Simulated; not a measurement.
**A defect in a wire: (2,2) C nanotube, H placed on top of one C**

Wanted: the relaxed defect and the transmission past it, beside the channels of the perfect wire.

Program: an electronic-structure code. Level of theory: DFT PBE, plane waves, PAW; relaxation of a wire's period, in the first sound run; inputs show where later runs differ. Results are calculated unless marked as measured.

## (1) Starting point

The cell holds 8 atoms: 8 C. Cell: a = 9.512 Å, b = 9.512 Å, c = 2.460 Å, α = 90.0°, β = 90.0°, γ = 90.0°. Vacuum lies along a and b. The structure's axis is c.

Structure file:

```cif
data_structure
_symmetry_space_group_name_H-M 'P 1'
_symmetry_Int_Tables_number 1
_cell_length_a 9.5120
_cell_length_b 9.5120
_cell_length_c 2.4595
_cell_angle_alpha 90.000
_cell_angle_beta 90.000
_cell_angle_gamma 90.000
_cell_volume 222.53
loop_
_atom_site_label
_atom_site_type_symbol
_atom_site_fract_x
_atom_site_fract_y
_atom_site_fract_z
_atom_site_occupancy
C1 C 0.57128 0.62346 0.00000 1
C2 C 0.64256 0.50000 0.00000 1
C3 C 0.37654 0.57128 0.50000 1
C4 C 0.50000 0.64256 0.50000 1
C5 C 0.50000 0.35744 0.50000 1
C6 C 0.62346 0.42872 0.50000 1
C7 C 0.35744 0.50000 0.00000 1
C8 C 0.42872 0.37654 0.00000 1
```

## (2) Relaxing the period

Band widths follow the bond lengths, so the wire is relaxed first. The atoms and the third cell vector are free; the box across stays fixed as vacuum. A Fermi-Dirac smearing is set since the result may be a metal. The pressure printed is a third of the stress's trace over the whole box, vacuum included; only the stress along the axis is relaxed.

input.yaml reads:

```yaml
crystal:
  lattice:
    - [9.512, 0.0, 0.0]
    - [0.0, 9.512, 0.0]
    - [0.0, 0.0, 2.4595121467]
  atoms:
    - { symbol: C, position: [0.571278403, 0.623457807, 0.0] }
    - { symbol: C, position: [0.642556795, 0.500000012, 0.0] }
    - { symbol: C, position: [0.376542217, 0.571278403, 0.5] }
    - { symbol: C, position: [0.500000012, 0.642556795, 0.5] }
    - { symbol: C, position: [0.500000012, 0.35744323, 0.5] }
    - { symbol: C, position: [0.623457807, 0.428721621, 0.5] }
    - { symbol: C, position: [0.35744323, 0.500000012, 0.0] }
    - { symbol: C, position: [0.428721621, 0.376542217, 0.0] }
kpoints:
  mp_grid: { grid: [1, 1, 33] }
scf:
  occupations: { method: fermi_dirac, width: 0.05 }
hamiltonian:
  xc: pbe
relax:
  cell: { fix: [a, b, alpha, beta, gamma] }
  max_steps: 60
```

Run with:

```sh
$ dft run input.yaml --threads 8 --pin off --max-ram 16384MiB --backend cpu --events-out ev --progress --plain --runs-dir out
```

Numbers of over 12 decimals in the logs are rounded to 6 here.

What it wrote:

```text
Engine: dft, aarch64-unknown-linux-gnu
Pseudopotentials: kind: paw
Pseudopotential: C, paw, valence charge 4, recommended cutoff 420 eV (normal), C.paw
Functional definition: PBE
  parameter kappa = 0.804
  parameter beta = 0.066725
  exchange = pbe_x(kappa = kappa, mu = beta*pi^2/3)
  correlation = pbe_c(beta = beta)
Crystal: 8 atoms, lattice volume = 222.532 Å³
Basis set: ecut = 420 eV, 4313 PW (Γ), exchange–correlation on 128×128×36 points (8 copies of the dense FFT grid, shifted against one another)
Bands: 24, of which v1, the nominal top of the filled ones, is band 16 counted from 1 (15 counted from 0)
Symmetry: 8 space group operations
Space group: P42/m (ITA 84), of the structure as read, at distance tolerance 6.1e-5 Å
k-points: 17 of 33
Non-local potential: C, projectors of the file, l = 0: 2, l = 1: 2, l = 2: 1
PAW form: soft (Blöchl's): semilocal exchange-correlation on the pseudo side does not see the compensation charge
PAW one-centre angular grid: C, 110 points (default); XC on 64 Gauss nodes
Initial density: superposition of atomic densities (neutral atoms: chi_scale 0, normalization atom), corrected by the library's trained network
Initial wavefunctions: pseudopotential atomic-orbital guess
Functional: x = pbe(κ = 0.804, μ = 0.219515), c = pbe(β = 0.066725)
SCF iter   1: F=—  HF=-1997.910842 eV  |F-HF|=—  |Δ(HF+E_count)|=         —  Δρ=7.48e-3  dr2=6.67e-2  ethr=1.77e-3  ⟨swp⟩=8.4  Hψ=2596  notcnv=0  defer=2
preconditioner: auto → LDOS  [metal: Δε(μ)=0.048 eV  Ē_g=13.894 eV  σ=0.050 eV  W_gap=0.23  n_scr=24 (ndim 8)  ℏωp=14.1 eV  f_vac=0.648  D(μ)=4.13/eV (n_scr^D=20)  β→1.0]
SCF iter   2: F=—  HF=-1997.931699 eV  |F-HF|=—  |Δ(HF+E_count)|=   2.09e-2  Δρ=1.84e-3  dr2=6.65e-3  ethr=2.08e-4  ⟨swp⟩=3.9  Hψ=984  notcnv=0  defer=43
SCF iter   3: F=—  HF=-1997.931914 eV  |F-HF|=—  |Δ(HF+E_count)|=   2.15e-4  Δρ=9.83e-4  dr2=4.31e-3  ethr=2.08e-5  ⟨swp⟩=2.3  Hψ=732  notcnv=0  defer=43
SCF iter   4: F=—  HF=-1997.931033 eV  |F-HF|=—  |Δ(HF+E_count)|=   8.82e-4  Δρ=3.49e-4  dr2=3.02e-4  ethr=1.35e-5  ⟨swp⟩=2.2  Hψ=597  notcnv=0  defer=43
SCF iter   5: F=—  HF=-1997.931029 eV  |F-HF|=—  |Δ(HF+E_count)|=   3.81e-6  Δρ=1.18e-4  dr2=5.83e-5  ethr=9.45e-7  ⟨swp⟩=2.5  Hψ=656  notcnv=0  defer=43
SCF iter   6: F=—  HF=-1997.931209 eV  |F-HF|=—  |Δ(HF+E_count)|=   1.80e-4  Δρ=2.31e-5  dr2=2.00e-6  ethr=1.82e-7  ⟨swp⟩=2.4  Hψ=643  notcnv=0  defer=43
SCF iter   7: F=-1997.931209 eV  HF=-1997.931209 eV  |F-HF|=3.83e-8  |Δ(HF+E_count)|=   1.43e-7  Δρ=3.45e-6  dr2=4.25e-8  ethr=3.13e-10  ⟨swp⟩=4.1  Hψ=1906  notcnv=0
SCF 1 converged in 7 iterations: F = -1997.931209 eV  dr2 = 4.25e-8
  greatest PAW one-centre occupation: 0.686 electrons in one spin orbital (limit 2), on the C atom at site 6 (counted from 0), in its partial waves of l = 0
relax step   1: F+E_penalty+E_count = -1997.93120887 eV  Δ(F+E_penalty+E_count) = +0.000e0 eV  max|allowed force component| = 2.184e0 eV/Å  Δτ_max = 0.0000 Å  P = +11.259 GPa  Ω = 222.532 Å³  fix = [a, b, alpha, beta, gamma]  reactions: a +8.410, b +8.410 GPa  (7 SCF iters, dr2 threshold 1.00e-7 eV, accepted)
Crystal: 8 atoms, lattice volume = 228.277 Å³
Basis set: ecut = 420 eV, 4441 PW (Γ), exchange–correlation on 128×128×36 points (8 copies of the dense FFT grid, shifted against one another)
Initial density: handed on by an earlier stage of this run
Initial wavefunctions: those handed on with the density
iter 1 solved again at ethr=1.44e-3 eV; its pass at ethr=3.10e-3 eV (dr2=4.61e-1 eV) is discarded
SCF iter   1: F=—  HF=-1998.874473 eV  |F-HF|=—  |Δ(HF+E_count)|=         —  Δρ=1.24e-2  dr2=4.40e-1  ethr=1.44e-3  ⟨swp⟩=1.2  Hψ=2217  notcnv=0
preconditioner: auto → LDOS  [metal: Δε(μ)=0.015 eV  Ē_g=13.067 eV  σ=0.050 eV  W_gap=0.07  n_scr=24 (ndim 8)  ℏωp=13.9 eV  f_vac=0.646  D(μ)=3.65/eV (n_scr^D=20)  β→1.0]
SCF iter   2: F=—  HF=-1998.802491 eV  |F-HF|=—  |Δ(HF+E_count)|=   7.20e-2  Δρ=8.65e-3  dr2=1.99e-1  ethr=1.38e-3  ⟨swp⟩=2.9  Hψ=801  notcnv=0
SCF iter   3: F=—  HF=-1998.761349 eV  |F-HF|=—  |Δ(HF+E_count)|=   4.11e-2  Δρ=1.80e-3  dr2=1.38e-2  ethr=6.22e-4  ⟨swp⟩=2.5  Hψ=791  notcnv=0  defer=24
SCF iter   4: F=—  HF=-1998.759849 eV  |F-HF|=—  |Δ(HF+E_count)|=   1.50e-3  Δρ=4.96e-4  dr2=1.28e-3  ethr=4.31e-5  ⟨swp⟩=2.1  Hψ=704  notcnv=0  defer=24
SCF iter   5: F=—  HF=-1998.759589 eV  |F-HF|=—  |Δ(HF+E_count)|=   2.60e-4  Δρ=1.01e-4  dr2=4.99e-5  ethr=4.00e-6  ⟨swp⟩=2.2  Hψ=741  notcnv=0  defer=24
SCF iter   6: F=—  HF=-1998.759751 eV  |F-HF|=—  |Δ(HF+E_count)|=   1.62e-4  Δρ=2.24e-5  dr2=1.73e-6  ethr=1.56e-7  ⟨swp⟩=2.2  Hψ=663  notcnv=0  defer=24
SCF iter   7: F=-1998.759752 eV  HF=-1998.759751 eV  |F-HF|=1.27e-7  |Δ(HF+E_count)|=   5.44e-7  Δρ=4.95e-6  dr2=2.55e-8  ethr=2.50e-9  ⟨swp⟩=5.0  Hψ=1521  notcnv=0
SCF 2 converged in 7 iterations: F = -1998.759752 eV  dr2 = 2.55e-8
  greatest PAW one-centre occupation: 0.670 electrons in one spin orbital (limit 2), on the C atom at site 7 (counted from 0), in its partial waves of l = 0
relax step   2: F+E_penalty+E_count = -1998.75975160 eV  Δ(F+E_penalty+E_count) = -8.285e-1 eV  max|allowed force component| = 8.440e-1 eV/Å  Δτ_max = 0.0356 Å  P = +4.146 GPa  Ω = 228.277 Å³  energy of the carried Pulay correction = -5.774e-3 eV  fix = [a, b, alpha, beta, gamma]  reactions: a +2.988, b +2.988 GPa  (7 SCF iters, dr2 threshold 8.00e-7 eV, accepted)
Crystal: 8 atoms, lattice volume = 231.638 Å³
Basis set: ecut = 420 eV, 4537 PW (Γ), exchange–correlation on 128×128×36 points (8 copies of the dense FFT grid, shifted against one another)
iter 1 solved again at ethr=3.68e-4 eV; its pass at ethr=3.10e-3 eV (dr2=1.18e-1 eV) is discarded
SCF iter   1: F=—  HF=-1998.949223 eV  |F-HF|=—  |Δ(HF+E_count)|=         —  Δρ=6.41e-3  dr2=1.14e-1  ethr=3.68e-4  ⟨swp⟩=1.8  Hψ=2060  notcnv=0
preconditioner: auto → LDOS  [metal: Δε(μ)=0.026 eV  Ē_g=12.954 eV  σ=0.050 eV  W_gap=0.13  n_scr=24 (ndim 8)  ℏωp=13.8 eV  f_vac=0.642  D(μ)=4.26/eV (n_scr^D=20)  β→1.0]
SCF iter   2: F=—  HF=-1998.931477 eV  |F-HF|=—  |Δ(HF+E_count)|=   1.77e-2  Δρ=4.67e-3  dr2=5.98e-2  ethr=3.55e-4  ⟨swp⟩=3.2  Hψ=839  notcnv=0
SCF iter   3: F=—  HF=-1998.919716 eV  |F-HF|=—  |Δ(HF+E_count)|=   1.18e-2  Δρ=9.62e-4  dr2=3.87e-3  ethr=1.87e-4  ⟨swp⟩=2.3  Hψ=740  notcnv=0
SCF iter   4: F=—  HF=-1998.919309 eV  |F-HF|=—  |Δ(HF+E_count)|=   4.06e-4  Δρ=2.79e-4  dr2=3.76e-4  ethr=1.21e-5  ⟨swp⟩=2.1  Hψ=759  notcnv=0
SCF iter   5: F=—  HF=-1998.919458 eV  |F-HF|=—  |Δ(HF+E_count)|=   1.49e-4  Δρ=5.97e-5  dr2=2.05e-5  ethr=1.18e-6  ⟨swp⟩=2.2  Hψ=816  notcnv=0  defer=1
[...]
relax step  23: F+E_penalty+E_count = -1998.93606546 eV  Δ(F+E_penalty+E_count) = +1.419e-3 eV  max|allowed force component| = 9.900e-2 eV/Å  Δτ_max = 0.0924 Å  P = -0.453 GPa  Ω = 233.346 Å³  energy of the carried Pulay correction = -1.075e-2 eV  fix = [a, b, alpha, beta, gamma]  (8 SCF iters, dr2 threshold 1.28e-8 eV, rejected (line search))
relax step  24: F+E_penalty+E_count = -1998.93767019 eV  Δ(F+E_penalty+E_count) = -1.859e-4 eV  max|allowed force component| = 5.902e-3 eV/Å  Δτ_max = 0.0170 Å  P = -0.062 GPa  Ω = 233.362 Å³  energy of the carried Pulay correction = -1.076e-2 eV  fix = [a, b, alpha, beta, gamma]  reactions: a -0.082, b -0.082 GPa  (9 SCF iters, accepted)
relax step  25: F+E_penalty+E_count = -1998.93769513 eV  Δ(F+E_penalty+E_count) = -2.494e-5 eV  max|allowed force component| = 5.972e-2 eV/Å  Δτ_max = 0.0796 Å  P = -0.246 GPa  Ω = 233.315 Å³  energy of the carried Pulay correction = -1.072e-2 eV  fix = [a, b, alpha, beta, gamma]  (9 SCF iters, rejected (line search))
relax step  26: F+E_penalty+E_count = -1998.93797623 eV  Δ(F+E_penalty+E_count) = -3.060e-4 eV  max|allowed force component| = 4.632e-3 eV/Å  Δτ_max = 0.0309 Å  P = -0.046 GPa  Ω = 233.331 Å³  energy of the carried Pulay correction = -1.073e-2 eV  fix = [a, b, alpha, beta, gamma]  reactions: a -0.073, b -0.073 GPa  (9 SCF iters, accepted)
relax step  27: F+E_penalty+E_count = -1998.93807989 eV  Δ(F+E_penalty+E_count) = -1.037e-4 eV  max|allowed force component| = 3.278e-2 eV/Å  Δτ_max = 0.0489 Å  P = -0.163 GPa  Ω = 233.352 Å³  energy of the carried Pulay correction = -1.075e-2 eV  fix = [a, b, alpha, beta, gamma]  reactions: a -0.189, b -0.189 GPa  (9 SCF iters, accepted)
relax step  28: F+E_penalty+E_count = -1998.93834062 eV  Δ(F+E_penalty+E_count) = -2.607e-4 eV  max|allowed force component| = 8.778e-3 eV/Å  Δτ_max = 0.0030 Å  P = -0.031 GPa  Ω = 233.279 Å³  energy of the carried Pulay correction = -1.068e-2 eV  fix = [a, b, alpha, beta, gamma]  reactions: a -0.072, b -0.072 GPa  (6 SCF iters, dr2 threshold 6.72e-8 eV, accepted)
relax step  29: F+E_penalty+E_count = -1998.95589935 eV  Δ(F+E_penalty+E_count) = -1.756e-2 eV  max|allowed force component| = 3.770e-3 eV/Å  Δτ_max = 0.0000 Å  P = +0.088 GPa  Ω = 233.279 Å³  fix = [a, b, alpha, beta, gamma]  reactions: a +0.000, b +0.000 GPa  stress off target by 2.65e-1 GPa on what of the cell is left free  SCF on the basis re-selected at this cell (its energy is not comparable with the rows above)  (6 SCF iters)
relax step  30: F+E_penalty+E_count = -1998.95547651 eV  Δ(F+E_penalty+E_count) = +4.228e-4 eV  max|allowed force component| = 1.378e-2 eV/Å  Δτ_max = 0.0062 Å  P = -0.041 GPa  Ω = 233.856 Å³  energy of the carried Pulay correction = -6.434e-4 eV  fix = [a, b, alpha, beta, gamma]  reactions: a +0.010, b +0.010 GPa  (5 SCF iters, dr2 threshold 1.75e-7 eV, accepted)
relax step  31: F+E_penalty+E_count = -1998.95584745 eV  Δ(F+E_penalty+E_count) = -3.709e-4 eV  max|allowed force component| = 7.520e-4 eV/Å  Δτ_max = 0.0061 Å  P = -0.001 GPa  Ω = 233.651 Å³  energy of the carried Pulay correction = -4.137e-4 eV  fix = [a, b, alpha, beta, gamma]  reactions: a -0.001, b -0.001 GPa  (6 SCF iters, dr2 threshold 5.17e-8 eV, accepted)
iter 1 solved again at ethr=1.59e-7 eV; its pass at ethr=3.10e-3 eV (dr2=5.10e-5 eV) is discarded
SCF iter   1: F=—  HF=-1998.956053 eV  |F-HF|=—  |Δ(HF+E_count)|=         —  Δρ=6.30e-6  dr2=1.61e-8  ethr=1.59e-7  ⟨swp⟩=3.8  Hψ=3740  notcnv=0
eigensolver tolerance schedule: the retry pair's looser diagonalisation over-reported the residual by 3156.93 of it (diagonalisation noise at 0.19 of the residual, at the tolerance the schedule requests for it); recorded, not acted on — ethr = c·dr2/N_el stays at c = 1.0e-1
preconditioner: auto → LDOS  [metal: Δε(μ)=0.027 eV  Ē_g=13.027 eV  σ=0.050 eV  W_gap=0.13  n_scr=24 (ndim 8)  ℏωp=13.7 eV  f_vac=0.641  D(μ)=3.46/eV (n_scr^D=20)  β→1.0]
SCF iter   2: F=—  HF=-1998.956156 eV  |F-HF|=—  |Δ(HF+E_count)|=   1.03e-4  Δρ=9.77e-7  dr2=7.46e-10  ethr=5.04e-11  ⟨swp⟩=3.2  Hψ=972  notcnv=0
SCF iter   3: F=—  HF=-1998.956156 eV  |F-HF|=—  |Δ(HF+E_count)|=   2.51e-9  Δρ=2.21e-7  dr2=1.02e-10  ethr=1.00e-12  ⟨swp⟩=5.9  Hψ=1659  notcnv=0
SCF iter   4: F=-1998.956156 eV  HF=-1998.956156 eV  |F-HF|=1.23e-11  |Δ(HF+E_count)|=  5.64e-11  Δρ=8.98e-8  dr2=2.33e-11  ethr=1.00e-12  ⟨swp⟩=5.0  Hψ=1474  notcnv=0
SCF 32 converged in 4 iterations: F = -1998.956156 eV  dr2 = 2.33e-11
relax step  32: F+E_penalty+E_count = -1998.95615568 eV  Δ(F+E_penalty+E_count) = -3.082e-4 eV  max|allowed force component| = 6.513e-4 eV/Å  Δτ_max = 0.0000 Å  P = -0.001 GPa  Ω = 233.651 Å³  fix = [a, b, alpha, beta, gamma]  reactions: a -0.001, b -0.001 GPa  stress off target by 9.01e-5 GPa on what of the cell is left free  SCF on the basis re-selected at this cell (its energy is not comparable with the rows above)  (4 SCF iters)
basis re-selected at this cell: Δ(F+E_penalty+E_count) = -3.082e-4 eV, ΔP = +0.000 GPa vs the last step (what re-selecting the basis moved, of the pressure what is left beyond the Pulay correction that the steps carried, after the strain that the cell walked since its last selection, with what the two solves' SCF thresholds leave and, on support functions, any second-order correction that the steps lacked; it is no m [...]
SCF converged after 4 iterations
Free energy (F): -1998.956156 eV
Harris-Foulkes:  -1998.956156 eV  (|F-HF|=1.23e-11)
Internal energy: -1998.929495 eV  (E = F + TS)
E sigma→0 (E₀):  -1998.942825 eV
Entropy (-TS):   -0.026661 eV (-3.333 meV/atom)
Fermi energy:    -0.938245 eV
--- Per-component energies (eV) ---
  E_band       = -319.328167
  E_kinetic    = 720.558571
  E_local      = -6283.514409  (includes V_loc(G=0)·N_el)
  E_nonlocal   = 216.839896
  E_hartree    = 2775.207747
  E_xc         = -380.330362
  E_vxc        = -470.712134  (∫ρ·V_xc dr)
  E_paw        = -793.540849  (= ΣΔE_a)
  E_vpaw       = -52.915783  (= ΣTr[D̂ρ^β])
  E_aug_tail   = 0.000062  (compensation charges beyond the density's cutoff)
  E_ewald      = 1745.849850
  E_smearing   = -0.026661  (= −TS)
  E_closure    = 0.000000  (closes the sum)
  Σ components = -1998.956156   (vs F -1998.956156, Δ=0.00e0)
--- Forces (eV/Å), atoms counted from 1 ---
  atom   1  C      0.00008290    -0.00065133     0.00000000
  atom   2  C     -0.00030164    -0.00045893     0.00000000
  atom   3  C      0.00065133     0.00008290     0.00000000
  atom   4  C      0.00045893    -0.00030164     0.00000000
  atom   5  C     -0.00045893     0.00030164     0.00000000
  atom   6  C     -0.00065133    -0.00008290     0.00000000
  atom   7  C      0.00030164     0.00045893     0.00000000
  atom   8  C     -0.00008290     0.00065133     0.00000000
  max |Σ_I F_I| component: 6.78e-20 eV/Å
--- Stress (GPa, compression-positive) ---
       -0.001342      -0.000000       0.000000
        0.000000      -0.001342       0.000000
        0.000000       0.000000      -0.000090
  P = ⅓ Tr σ = -0.0009 GPa (-0.009 kbar)
--- Relaxed structure (30 steps of the walk, 26 accepted, 2 SCFs on fresh bases) ---
  F+E_penalty+E_count = -1998.95615568 eV   max|allowed force component| = 6.513e-4 eV/Å   (the final SCF, on the basis selected at the relaxed cell)
  cell:  # Å, volume = 233.6510 Å³
    - [9.512, 0, 0.0]
    - [0, 9.512, 0.0]
    - [0.0, 0.0, 2.582403]
  atoms:
    - { symbol: C, position: [0.620001, 0.586690, 0.0] }
    - { symbol: C, position: [0.636342, 0.442005, 0.0] }
    - { symbol: C, position: [0.413310, 0.620001, 0.5] }
    - { symbol: C, position: [0.557995, 0.636342, 0.5] }
    - { symbol: C, position: [0.442005, 0.363658, 0.5] }
    - { symbol: C, position: [0.586690, 0.379999, 0.5] }
    - { symbol: C, position: [0.363658, 0.557995, 0.0] }
    - { symbol: C, position: [0.379999, 0.413310, 0.0] }
```

The job ended after 27 s (8 threads of Arm Neoverse V1, shared host; peak memory 0.67 GiB).

The steps of the relaxation (22 of 32):

```
step  energy less that of the first step (eV)  largest force component (eV/Å)  pressure (GPa)  volume (Å³)
   1                                   0.0000                          2.1842           11.26       222.53
   2                                  -0.8285                          0.8440            4.15       228.28
   4                                  -0.9964                          0.1179           -0.14       232.73
   5                                  -0.9963                          0.0970           -0.10       234.06
   7                                  -0.9994                          0.0229            0.01       233.32
   8                                  -1.0000                          0.0106           -0.03       233.34
  10                                  -1.0008                          0.0350            0.09       233.18
  11                                  -1.0002                          0.1173           -0.47       233.32
  13                                  -1.0021                          0.0408           -0.18       233.45
  14                                  -1.0022                          0.0794           -0.32       233.44
  16                                  -1.0036                          0.0049           -0.03       233.36
  17                                  -1.0045                          0.0461           -0.18       233.32
  19                                  -1.0052                          0.0388            0.02       233.40
  20                                  -1.0058                          0.0540           -0.24       233.34
  22                                  -1.0063                          0.0143           -0.07       233.36
  23                                  -1.0049                          0.0990           -0.45       233.35
  25                                  -1.0065                          0.0597           -0.25       233.32
  26                                  -1.0068                          0.0046           -0.05       233.33
  28                                  -1.0071                          0.0088           -0.03       233.28
 29*                                  -1.0247                          0.0038            0.09       233.28
  31                                  -1.0246                          0.0008            0.00       233.65
 32*                                  -1.0249                          0.0007            0.00       233.65
```

Relaxation steps marked * repeat the geometry before them on a plane-wave basis chosen anew for their cell, so energy and pressure can jump there. Other such steps can lie between the rows shown. Relaxation steps 9, 11, 23, 25 were tried and not accepted.

Forces are held to the 8 operations that the run works with; a distortion that breaks them can't arise in this run.

```
cell as run  before  after  change
      c (Å)   2.460  2.582  +5.0 %
```

The atoms that moved most (Å, along periodic axes as changes of fractional coordinates times the final cell, across vacuum about the mean position):

```
atom      dx      dy     dz  length
  C3   0.350   0.463  0.000   0.581
  C1   0.463  -0.350  0.000   0.581
  C8  -0.463   0.350  0.000   0.581
  C6  -0.350  -0.463  0.000   0.581
  C4   0.552  -0.059  0.000   0.555
  C7   0.059   0.552  0.000   0.555
  C2  -0.059  -0.552  0.000   0.555
  C5  -0.552   0.059  0.000   0.555
```

Final coordinates:

```cif
data_structure
_symmetry_space_group_name_H-M 'P 1'
_symmetry_Int_Tables_number 1
_cell_length_a 9.5120
_cell_length_b 9.5120
_cell_length_c 2.5824
_cell_angle_alpha 90.000
_cell_angle_beta 90.000
_cell_angle_gamma 90.000
_cell_volume 233.65
loop_
_atom_site_label
_atom_site_type_symbol
_atom_site_fract_x
_atom_site_fract_y
_atom_site_fract_z
_atom_site_occupancy
C1 C 0.62000 0.58669 0.00000 1
C2 C 0.63634 0.44200 0.00000 1
C3 C 0.41331 0.62000 0.50000 1
C4 C 0.55800 0.63634 0.50000 1
C5 C 0.44200 0.36366 0.50000 1
C6 C 0.58669 0.38000 0.50000 1
C7 C 0.36366 0.55800 0.00000 1
C8 C 0.38000 0.41331 0.00000 1
```

This step gave:

```yaml
energy_at_zero_smearing: -1998.9428 eV
cell_length_along_the_wire: 2.582 Å
```

The cell's length comes to 2.582 Å with spin left out.

(Continued in part 2 of 4.)

[Logs are printed without paths, hosts, clocks, repeated set-up lines and the standing remarks that a program may print on its own settings, such as how far it seeks lower states.]

[Hosts, paths, dates, database ids (printed as entryN), source tags and the programs' standing remarks are cut or masked in the printed files.]
